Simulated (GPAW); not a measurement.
## LiBr (honeycomb monolayer): G0W0 with GPAW, start to end

The cell holds 2 atoms: 1 Li and 1 Br. Cell: a = 4.156 Å, b = 4.156 Å, c = 11.400 Å, α = 90.0°, β = 90.0°, γ = 120.0°. Vacuum lies along c.

- method: DFT, LDA, plane waves, PAW (and 1 further level or step)
- program: GPAW 26.7.0
- settings of one run: cutoff 700 eV, GPAW PAW setups 1.2.1 data release, 9×9×1 k-mesh
- cost: 4 runs, 12 min in all on 4 MPI ranks of Arm Neoverse V1, shared host (the runs of this entry)
- notes: Values taken over the cell’s volume include its vacuum. The start is a generated structure, not a measured one. Limits: no spin-orbit coupling. Bands and cutoff are finite, so the gap is not at the basis limit. The miss can reach some tenths of an eV and take either sign; the mesh is an error of its own.
- LDA gap: 5.25 eV, indirect
- G0W0 gap on the mesh: 8.89 eV
- GW settings: 9×9×1 mesh, 179 bands, screening to 60 eV, full frequency, Hilbert transform
- known limits: not at the basis limit; no spin-orbit coupling

G0W0 moves the gap on the mesh from 5.25 eV to 8.89 eV (+3.64 eV), with Z of 0.84 and 0.90 at the edges. Only 2 of the mesh's irreducible points were corrected, so a valley elsewhere could overtake.

[Runs of the session that timed out or met a known fault of the program may be left out.]

[Hosts, paths, dates, database ids (printed as entryN), source tags and the programs' standing remarks are cut or masked in the printed files.]
